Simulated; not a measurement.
# Simulated STM of Ir(111)-c(4x2)-As, fcc site, part 2 of 3

What would an STM show on Ir(111)-c(4x2)-As, fcc site at several biases?

Plane-wave DFT, PBE-D3(BJ), built-in PAW (the session's first sound run).

So far, work function, upper face (eV): step 2 (relaxing the slab) 4.82.

**3. Images and spectra**

This step: plane-wave DFT, PBE-D3(BJ), built-in PAW; Tersoff-Hamann images.

In the Tersoff-Hamann model the current follows the density of the states between the Fermi level and the bias, at the tip's place. That density is a faint tail, so the mesh is dense, empty bands are added and converged tightly, and narrow windows give the spectrum.

File input.yaml:

```yaml
crystal:
  lattice:
    - [5.4305800795, 0.0, 0.0]
    - [0.0, 4.7030203061, 0.0]
    - [0.0, 0.0, 25.7894857258]
  atoms:
    - { symbol: Ir, position: [0.0, 0.0, 0.3295916828] }
    - { symbol: Ir, position: [0.25, 0.5, 0.3295916828] }
    - { symbol: Ir, position: [0.5, 0.0, 0.3295916828] }
    - { symbol: Ir, position: [0.75, 0.5, 0.3295916828] }
    - { symbol: Ir, position: [0.0, 0.66666667, 0.4155579195] }
    - { symbol: Ir, position: [0.25, 0.16666667, 0.4155579195] }
    - { symbol: Ir, position: [0.5, 0.66666667, 0.4155579195] }
    - { symbol: Ir, position: [0.75, 0.16666667, 0.4155579195] }
    - { symbol: Ir, position: [0.0008915222, 0.333021716, 0.5013003751] }
    - { symbol: Ir, position: [0.25, 0.8359254258, 0.5007336299] }
    - { symbol: Ir, position: [0.4991084778, 0.333021716, 0.5013003751] }
    - { symbol: Ir, position: [0.75, 0.8307786828, 0.4994090481] }
    - { symbol: Ir, position: [-0.0042502368, -0.0017519587, 0.5874719989] }
    - { symbol: Ir, position: [0.25, 0.5010405983, 0.5880448555] }
    - { symbol: Ir, position: [0.5042502368, -0.0017519587, 0.5874719989] }
    - { symbol: Ir, position: [0.75, 0.5101161071, 0.5853320591] }
    - { symbol: As, position: [0.25, 0.161743429, 0.6596969711] }
kpoints:
  mp_grid: { grid: [12, 14, 1] }
hamiltonian:
  xc: pbe
  dispersion: d3bj
scf:
  occupations: { method: fermi_dirac, width: 0.05 }
  convergence: { dr2_threshold: 1.0e-09 }
  n_extra_bands: 33
efield:
  axis: 3
  dipole_correction: true
  ramp_position: 0.97
  ramp_width: 0.06
output:
  band_densities:
    - { e_range: [-0.2, 0] }
    - { e_range: [-0.7, 0] }
    - { e_range: [-1.5, 0] }
    - { e_range: [0, 0.2] }
    - { e_range: [0, 0.7] }
    - { e_range: [0, 1.5] }
    - { e_range: [-2.0, -1.8] }
    - { e_range: [-1.8, -1.6] }
    - { e_range: [-1.6, -1.4] }
    - { e_range: [-1.4, -1.2] }
    - { e_range: [-1.2, -1.0] }
    - { e_range: [-1.0, -0.8] }
    - { e_range: [-0.8, -0.6] }
    - { e_range: [-0.6, -0.4] }
    - { e_range: [-0.4, -0.2] }
    - { e_range: [0.2, 0.4] }
    - { e_range: [0.4, 0.6] }
    - { e_range: [0.6, 0.8] }
    - { e_range: [0.8, 1.0] }
    - { e_range: [1.0, 1.2] }
    - { e_range: [1.2, 1.4] }
    - { e_range: [1.4, 1.6] }
    - { e_range: [1.6, 1.8] }
    - { e_range: [1.8, 2.0] }
  band_residual_tolerance: 0.0001
  dos: { projected: true, e_range: [-5, 4] }
  write_potential: true
  write_density: true
  volumetric_format: npy
```

On the command line:

```bash
$ dft run input.yaml --threads 4 --pin off --max-ram 12288MiB --backend cpu --events-out ev --progress --plain --runs-dir out
```

Numbers of over 12 decimals in the logs are rounded to 6 here.

Log:

```text
[...]
Crystal: 17 atoms, lattice volume = 658.667 Å³
Basis set: ecut = 420 eV, 12787 PW (Γ)
Bands: 177, of which v1, the nominal top of the filled ones, is band 144 counted from 1 (143 counted from 0)
Symmetry: 2 space group operations
[...]
k-points: 56 of 168 (time reversal used)
[...]
SCF iter   1: F=—  HF=-195825.153362 eV  |F-HF|=—  |Δ(HF+E_count)|=         —  Δρ=9.14e-3  dr2=6.58e0  ethr=1.77e-3  p=0.147 e·Å  D=4.03e-2 V/Å  ΔV_dip=-1.04 eV  dr2_dipole=1.71e0  V_vac-E_F(+/−)=4.22/5.26 eV  ⟨swp⟩=7.5  Hψ=39556  notcnv=0  defer=648
[...]
SCF iter  11: F=-195824.994314 eV  HF=-195824.994314 eV  |F-HF|=7.28e-10  |Δ(HF+E_count)|=   5.33e-9  Δρ=1.26e-7  dr2=1.77e-10  ethr=1.00e-12  p=0.095 e·Å  D=2.60e-2 V/Å  ΔV_dip=-0.67 eV  dr2_dipole=2.79e-13  V_vac-E_F(+/−)=4.83/5.50 eV  ⟨swp⟩=21.8  Hψ=41926  notcnv=0
SCF 1 converged in 11 iterations: F = -195824.994314 eV  dr2 = 1.77e-10
[...]
NSCF: frozen V_eff on 17 k-points
efield: sawtooth ramp at fractional position 0.9700 (kept from the solve that this one continues, or follows in the run), width 0.0600; the density the first Hamiltonian is built on has a dipole p = 0.095 e·Å; the dipole correction subtracts the counter field D = 2.60e-2 V/Å, which shifts the + side's vacuum level by -0.67 eV against the − side's; the planar-averaged density in the ramp window peaks in size at 8.0e-7 e/Å³
[...]
SCF converged after 11 iterations
Free energy (F): -195824.994314 eV
[...]
Internal energy: -195824.847571 eV  (E = F + TS)
E sigma→0 (E₀):  -195824.920942 eV
Entropy (-TS):   -0.146743 eV (-8.632 meV/atom)
Fermi energy:    5.940977 eV
Dipole field:    D = 0.026018 V/Å  (p = 0.094707 e·Å, saw-weighted, corrected)
Work function:   Φ+ = 4.8261 eV   Φ− = 5.4971 eV
[...]
--- Band table (eV; the first three rows and the last of 56) ---
  k-point 0: bands = [... 140 lower, 5.9205, 5.9625, 6.0729, 6.1234, 6.2898, 6.5248, 6.6155, 6.6899, ... 29 higher]
  k-point 1: bands = [... 140 lower, 5.8327, 5.9635, 5.9896, 6.1119, 6.3439, 6.5067, 6.6118, 6.6884, ... 29 higher]
  k-point 2: bands = [... 140 lower, 5.7038, 5.9236, 5.9678, 6.1242, 6.4304, 6.5808, 6.6040, 6.6111, ... 29 higher]
  k-point 55: bands = [... 140 lower, 5.8460, 5.8564, 6.0417, 6.1074, 6.1171, 6.1726, 6.3902, 6.4194, ... 29 higher]
--- Band densities, each state counted as filled ---
  window                                       electrons  max residual (eV)  cut levels
  e_range: [-0.2, 0]                            2.857143             3.4e-6           0
  e_range: [-0.7, 0]                           11.654762             3.4e-6           0
  e_range: [-1.5, 0]                           28.285714             3.4e-6           0
  e_range: [0, 0.2]                             4.059524             2.6e-5           0
  e_range: [0, 0.7]                            14.428571             3.3e-5           0
  e_range: [0, 1.5]                            26.869048             3.4e-5           0
  e_range: [-2, -1.8]                           3.785714             1.9e-6           0
  e_range: [-1.8, -1.6]                         3.583333             1.8e-6           0
  e_range: [-1.6, -1.4]                         3.250000             1.3e-6           0
  e_range: [-1.4, -1.2]                         4.333333             2.1e-6           0
  e_range: [-1.2, -1]                           4.261905             2.0e-6           0
  e_range: [-1, -0.8]                           3.785714             2.1e-6           0
  e_range: [-0.8, -0.6]                         4.238095             1.8e-6           0
  e_range: [-0.6, -0.4]                         3.190476             1.7e-6           0
  e_range: [-0.4, -0.2]                         3.595238             2.1e-6           0
  e_range: [0.2, 0.4]                           3.440476             3.0e-5           0
  e_range: [0.4, 0.6]                           4.714286             3.3e-5           0
  e_range: [0.6, 0.8]                           4.619048             3.4e-5           0
  e_range: [0.8, 1]                             4.261905             3.3e-5           0
  e_range: [1, 1.2]                             3.535714             3.3e-5           0
  e_range: [1.2, 1.4]                           1.476190             3.1e-5           0
  e_range: [1.4, 1.6]                           1.571429             2.7e-5           0
  e_range: [1.6, 1.8]                           1.785714             2.9e-5           0
  e_range: [1.8, 2]                             1.654762             3.0e-5           0
```

Elapsed: 4.4 min, on 4 threads of Intel Xeon Platinum 8488C (Sapphire Rapids), shared host; peak memory 6.9 GiB; 17 min of CPU time.

The column dr2 measures how far the density is from self-consistency, as an energy; F and HF (Harris–Foulkes) agree once it is small.

This step gave:

```yaml
energy_at_zero_smearing: -195824.9209 eV
work_function_upper_face: 4.826 eV
work_function_lower_face: 5.497 eV
dipole_along_the_normal: 0.09471 e·Å
decay_constant_at_minus_0p2_v: 1.239 Å⁻¹
decay_constant_at_minus_0p7_v: 1.263 Å⁻¹
decay_constant_at_minus_1p5_v: 1.305 Å⁻¹
decay_constant_at_plus_0p2_v: 1.185 Å⁻¹
decay_constant_at_plus_0p7_v: 1.193 Å⁻¹
decay_constant_at_plus_1p5_v: 1.110 Å⁻¹
step_between_the_vacuum_levels: -0.6710 eV
```

Tip height over the top atom over a1 and a2. Constant current at the density 3.323e-05 e/Å^3, sample bias +0.7 V.

Ten even steps from '_' (2.19 Å) to '@' (3.44 Å):
```
**####%%%%%%%%%%####**++--::......::--++
++****##########****++==--..______..--==
==++++**********++++==--::..______..::--
--====++++++++++====--::..__________..::
::--====++++++====--::....__________....
::--====++++++====--::::..__________..::
--==++++++**++++++==--::....______....::
==++******##******++==--::..........::--
++**######%%######**++==--::......::--==
**####%%%%%%%%%%####**++==--::..::--==++
####%%@@@@@@@@@@%%####++==--::::::--==++
##%%%%@@@@@@@@@@%%%%##**++--::::::--++**
##%%@@@@@@@@@@@@@@%%##**++==::::::==++**
##%%@@@@@@@@@@@@@@%%##**++--::::::--++**
##%%%%@@@@@@@@@@%%%%##**++--::::::--++**
**##%%%%@@@@@@%%%%##**++==--::..::--==++
```
Columns: a1 from 0 to 0.95; rows upwards: a2 from 0 to 0.938.

Tip height over the top atom over a1 and a2. Constant current at the density 7.264e-06 e/Å^3, sample bias -0.2 V.

Ten even steps from '0' (2.18 Å) to '9' (3.44 Å):
```
67788888776532101235
56777777765421000124
45666666654320000023
34555655543210000012
33455555433210000012
34455555443211000112
34556665543321111123
45667776654322111223
56778887765432111234
67888888876543212345
77899999877543222345
78899999887653222356
78999999987653222356
78999999987653212356
78899999887643212346
67889998876542111245
```
Columns: a1 from 0 to 0.95; rows upwards: a2 from 0 to 0.938.

Tip height over the top atom over a1 and a2. Constant current at the density 5.141e-08 e/Å^3, sample bias -0.2 V.

Ten even steps from '0' (4.62 Å) to '9' (5.26 Å):
```
67788888776532212235
56777877765432111234
45667776654321000123
44566666544321000123
34556665543210000012
34556665543210000012
44566666544321000123
45667776654321101123
56777877765432111234
67788888776543222345
67889998876543222345
78899999887643323346
78999999987654323456
78999999987654323456
78899999887643323346
67889998876543222345
```
Columns: a1 from 0 to 0.95; rows upwards: a2 from 0 to 0.938.

Tip height over the top atom over a1 and a2. Constant current at the density 2.718e-05 e/Å^3, sample bias -0.7 V.

Ten even steps from '_' (2.05 Å) to '@' (3.45 Å):
```
**##%%%%%%%%%%%%%%##**++==::......::==++
++**######%%######**++==--::..__..::--==
==++****######****++==--::..______..::--
--==++++******++++==--::..__________..::
--====++++++++++====--::..__________..::
--====++++++++++====--::..__________..::
====++**********++====::....______....::
==++**##########**++==--::....__....::--
++**####%%%%%%####**++==--::......::--==
**##%%%%%%%%%%%%%%##**++==--::..::--==++
##%%%%@@@@@@@@@@%%%%##**++--::::::--++**
##%%@@@@@@@@@@@@@@%%##**++==::::::==++**
##%%@@@@@@@@@@@@@@%%##**++==--::--==++**
##%%@@@@@@@@@@@@@@%%##**++==--::--==++**
##%%@@@@@@@@@@@@@@%%##**++==::::::==++**
####%%@@@@@@@@@@%%####**==--::::::--==**
```
Columns: a1 from 0 to 0.95; rows upwards: a2 from 0 to 0.938.

Density over a1 and a2. Constant height 5 Å over the top atom, sample bias +1.5 V.

Values in units of 1e-6 e/Å³, 12 rows by 16 columns, each cell a mean:
```
1.1 1.2 1.3 1.4 1.4 1.4 1.3 1.2 1.1 1.0 0.9 0.8 0.8 0.8 0.9 1.0
1.0 1.1 1.2 1.3 1.3 1.3 1.2 1.1 1.0 0.9 0.8 0.7 0.7 0.7 0.8 0.9
0.9 1.0 1.1 1.1 1.2 1.1 1.1 1.0 0.9 0.8 0.7 0.7 0.7 0.7 0.7 0.8
0.9 1.0 1.0 1.1 1.1 1.1 1.0 1.0 0.9 0.8 0.7 0.7 0.7 0.7 0.7 0.8
0.9 1.0 1.1 1.1 1.2 1.1 1.1 1.0 0.9 0.8 0.7 0.7 0.7 0.7 0.8 0.8
1.0 1.1 1.2 1.2 1.3 1.2 1.2 1.1 1.0 0.9 0.8 0.8 0.7 0.8 0.8 0.9
1.1 1.3 1.4 1.4 1.5 1.4 1.3 1.2 1.1 1.0 0.9 0.8 0.8 0.8 0.9 1.0
1.3 1.4 1.5 1.6 1.6 1.6 1.5 1.4 1.2 1.1 1.0 0.9 0.9 0.9 1.0 1.1
1.3 1.5 1.6 1.7 1.8 1.7 1.6 1.5 1.3 1.1 1.0 0.9 0.9 1.0 1.0 1.2
1.4 1.5 1.7 1.8 1.8 1.8 1.7 1.5 1.3 1.2 1.0 1.0 0.9 1.0 1.1 1.2
1.3 1.5 1.6 1.7 1.8 1.7 1.6 1.5 1.3 1.1 1.0 0.9 0.9 0.9 1.0 1.2
1.3 1.4 1.5 1.6 1.6 1.6 1.5 1.4 1.2 1.1 1.0 0.9 0.9 0.9 1.0 1.1
```
Columns: a1 from 0 to 0.95; rows upwards: a2 from 0 to 0.938.

Local density of states 4 A over the top atom against energy, zero at the Fermi level; values in e/(Å³ eV):

| energy (eV) | mean over the cell | over As (atom 17) | over Ir (atom 13) |
| --- | --- | --- | --- |
| -1.90 | 2.3e-6 | 7.6e-6 | 2.8e-6 |
| -1.70 | 2.6e-6 | 7.4e-6 | 3.3e-6 |
| -1.50 | 1.8e-6 | 5.0e-6 | 2.1e-6 |
| -1.30 | 2.9e-6 | 8.5e-6 | 3.3e-6 |
| -1.10 | 4.0e-6 | 1.2e-5 | 4.8e-6 |
| -0.90 | 2.6e-6 | 7.6e-6 | 3.1e-6 |
| -0.70 | 1.8e-6 | 4.7e-6 | 2.0e-6 |
| -0.50 | 3.0e-6 | 8.9e-6 | 3.4e-6 |
| -0.30 | 4.2e-6 | 1.1e-5 | 4.9e-6 |
| -0.10 | 3.1e-6 | 7.7e-6 | 3.5e-6 |
| 0.10 | 3.9e-6 | 8.7e-6 | 4.6e-6 |
| 0.30 | 2.9e-6 | 7.7e-6 | 3.2e-6 |
| 0.50 | 5.9e-6 | 1.6e-5 | 6.9e-6 |
| 0.70 | 5.2e-6 | 1.1e-5 | 5.8e-6 |
| 0.90 | 6.9e-6 | 1.4e-5 | 7.9e-6 |
| 1.10 | 8.5e-6 | 1.7e-5 | 1.0e-5 |
| 1.30 | 1.0e-5 | 1.8e-5 | 1.1e-5 |
| 1.50 | 1.6e-5 | 3.3e-5 | 1.8e-5 |
| 1.70 | 2.9e-5 | 4.4e-5 | 3.2e-5 |
| 1.90 | 3.3e-5 | 5.6e-5 | 3.6e-5 |

States from -1.5 to 0 eV. The planar mean of the window's density by height over the top atom:

| height over the top atom (Å) | planar mean of the window's density (e/Å³) |
| --- | --- |
| 1.50 | 0.00283 |
| 1.75 | 0.00153 |
| 2.00 | 8.1e-4 |
| 2.25 | 4.3e-4 |
| 2.50 | 2.3e-4 |
| 2.75 | 1.2e-4 |
| 3.00 | 6.2e-5 |
| 3.25 | 3.2e-5 |
| 3.50 | 1.7e-5 |
| 3.75 | 8.7e-6 |
| 4.00 | 4.5e-6 |
| 4.25 | 2.4e-6 |
| 4.50 | 1.2e-6 |
| 4.75 | 6.4e-7 |
| 5.00 | 3.4e-7 |
| 5.25 | 1.8e-7 |
| 5.50 | 9.3e-8 |
| 5.75 | 4.9e-8 |
| 6.00 | 2.6e-8 |
| 6.25 | 1.4e-8 |
| 6.50 | 7.3e-9 |
| 6.75 | 3.9e-9 |
| 7.00 | 2.1e-9 |

Projected DOS per atom over height of the atomic layer and energy from the Fermi level. Layers: Ir4 Ir4 Ir4 Ir4 As from below.

Ten even steps from '_' (0.18 states/eV) to '@' (1.96 states/eV), each cell a mean:
```
__________
__________
________..
________::
________..
..____::##
::..::::..
++##**==..
**##**==..
**==--==__
++==--==..
##==--**__
##====**::
++--==++--
##====**::
++----++--
@@----**--
@@####%%::
%%%%##%%::
++**##%%--
--====++::
--++++==__
```
Columns: height of the atomic layer (Å) from 8.5 to 17.0 (not evenly spaced); rows upwards: energy from the Fermi level (eV) from -4.97 to 3.92.

Band density in the cb plane at fractional x = 0.250, with atoms of Ir and As within 0.2 Å of it.

Values in Å⁻³, 7 rows by 16 columns, each cell a mean:
```
0.002 0.001 0.006 0.003 0.034 0.034 0.002 0.002 0.002 0.003 0.001 0.000 0.000 0.000 0.000 0.000
0.005 0.002 0.002 0.001 0.034 0.034 0.004 0.005 0.002 0.001 0.000 0.000 0.000 0.000 0.000 0.000
0.036 0.015 0.002 0.001 0.011 0.011 0.013 0.039 0.009 0.001 0.000 0.000 0.000 0.000 0.000 0.000
0.053 0.029 0.002 0.002 0.002 0.002 0.026 0.039 0.010 0.003 0.001 0.000 0.000 0.000 0.000 0.000
0.025 0.009 0.020 0.018 0.002 0.003 0.011 0.026 0.008 0.007 0.002 0.000 0.000 0.000 0.000 0.000
0.002 0.004 0.044 0.028 0.002 0.002 0.001 0.002 0.003 0.003 0.003 0.000 0.000 0.000 0.000 0.000
0.002 0.003 0.039 0.024 0.007 0.012 0.002 0.003 0.005 0.006 0.002 0.000 0.000 0.000 0.000 0.000
```
Columns run along c (16.0 Å, from fractional 0.31 to 0.93 of the cell), rows up along b (4.7 Å). Atoms in or near the plane, at fractional coordinates: Ir at (0.33, 0.50), Ir at (0.42, 0.17), Ir at (0.50, 0.84), Ir at (0.59, 0.50), As at (0.66, 0.16).

Band density in the cb plane at fractional x = 0.250, with atoms of Ir and As within 0.2 Å of it.

Ten steps, logarithmic in the rise over the least value, from '0' (-0.01 Å⁻³) to '9' (0.25 Å⁻³), each cell a mean:
```
55443456544689985444444445443333333333333333
44443344334789885444433333333333333333333333
55443344434689986444444433333333333333333333
67764344444688875567776543333333333333333333
88985344443456554479997643333333333333333333
99996334433344444689997654333333333333333333
99986344443344434799976555443333333333333333
88765567764444444688875555544333333333333333
65545788985444443455555555554333333333333333
44445789986334443334334430554433333333333333
44444799986344543344444433554333333333333333
55444688764467764444444555554333333333333333
```
Columns run along c (16.0 Å, from fractional 0.31 to 0.93 of the cell), rows up along b (4.7 Å). Atoms in or near the plane, at fractional coordinates: Ir at (0.33, 0.50), Ir at (0.42, 0.17), Ir at (0.50, 0.84), Ir at (0.59, 0.50), As at (0.66, 0.16).

Band density in the cb plane at fractional x = 0.250, with atoms of Ir and As within 0.2 Å of it.

Ten steps, logarithmic in the rise over the least value, from '0' (-0.03 Å⁻³) to '9' (0.61 Å⁻³), each cell a mean:
```
55544466545789985445544445544333333333333333
55444444444789985444444444433333333333333333
55544444444799986445554443333333333333333333
77765445444688875567776543333333333333333333
99986444444556554578997644333333333333333333
99996434443344444689998654433333333333333333
99996444544444444799987655443333333333333333
88875567765445444688876666554333333333333333
66555688986444544456555555665433333333333333
44445789986444443444444430565433333333333333
55445799885445544445444543665433333333333333
55544688765567765455544555654433333333333333
```
Columns run along c (16.0 Å, from fractional 0.31 to 0.93 of the cell), rows up along b (4.7 Å). Atoms in or near the plane, at fractional coordinates: Ir at (0.33, 0.50), Ir at (0.42, 0.17), Ir at (0.50, 0.84), Ir at (0.59, 0.50), As at (0.66, 0.16).

By hand: a state at energy E under a flat barrier decays with κ = 0.512 √(barrier in eV) Å⁻¹. For the window at +0.2 V the mean barrier is 4.83 − (+0.10) = 4.73 eV, so κ = 1.11 Å⁻¹ for states at the zone centre; the fit gives 1.19 Å⁻¹. It is larger, as for states with momentum along the surface, which decay faster.

Over the biases and setpoints the corrugation runs from 0.48 to 1.5 Å.

(Continued in part 3 of 3.)

[Logs are printed without paths, hosts, clocks, repeated set-up lines and the standing remarks that a program may print on its own settings, such as how far it seeks lower states.]

[Hosts, paths, dates, database ids (printed as entryN), source tags and the programs' standing remarks are cut or masked in the printed files.]
